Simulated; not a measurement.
Entries from a set of simulations; values are calculated unless marked as measured.

```
! title: ScC6, from a guessed structure to a relaxed one
! method: DFT, PBE, plane-wave PAW, files of the set soft_1, scalar-relativistic, no spin, cell and ions relaxed at zero pressure; PAW set soft_1 (and 1 further level or step)
! program: unnamed code
! settings of one run: cutoff 420 eV, 6×6×6 k-mesh, Fermi-Dirac occupations, smearing width 0.05 eV, PAW set soft 1
! cost: 2 runs, 9.9 s in all on 4 threads of Arm Neoverse V2, shared host (the runs of this entry)
! notes: Bands cross the Fermi level, so it is a metal or semimetal at this level. The electron count is odd, which forces that without spin polarisation or a larger cell.
! space group, relaxed: Pm-3m
! conventional cell: a = 3.915, b = 3.915, c = 3.915 Å; α = 90.0°, β = 90.0°, γ = 90.0°
! volume per atom: 8.57 Å³ (guess 11.26)
CELL_PARAMETERS angstrom
3.91500 0.00000 0.00000
0.00000 3.91500 0.00000
0.00000 0.00000 3.91500
ATOMIC_POSITIONS crystal
Sc 0.00000 0.00000 0.00000
C 0.50000 0.50000 0.83066
C 0.50000 0.50000 0.16934
C 0.83066 0.50000 0.50000
C 0.50000 0.16934 0.50000
C 0.50000 0.83066 0.50000
C 0.16934 0.50000 0.50000
```

[Logs are printed without paths, hosts, clocks, repeated set-up lines and the standing remarks that a program may print on its own settings, such as how far it seeks lower states.]

[Hosts, paths, dates, database ids (printed as entryN), source tags and the programs' standing remarks are cut or masked in the printed files.]
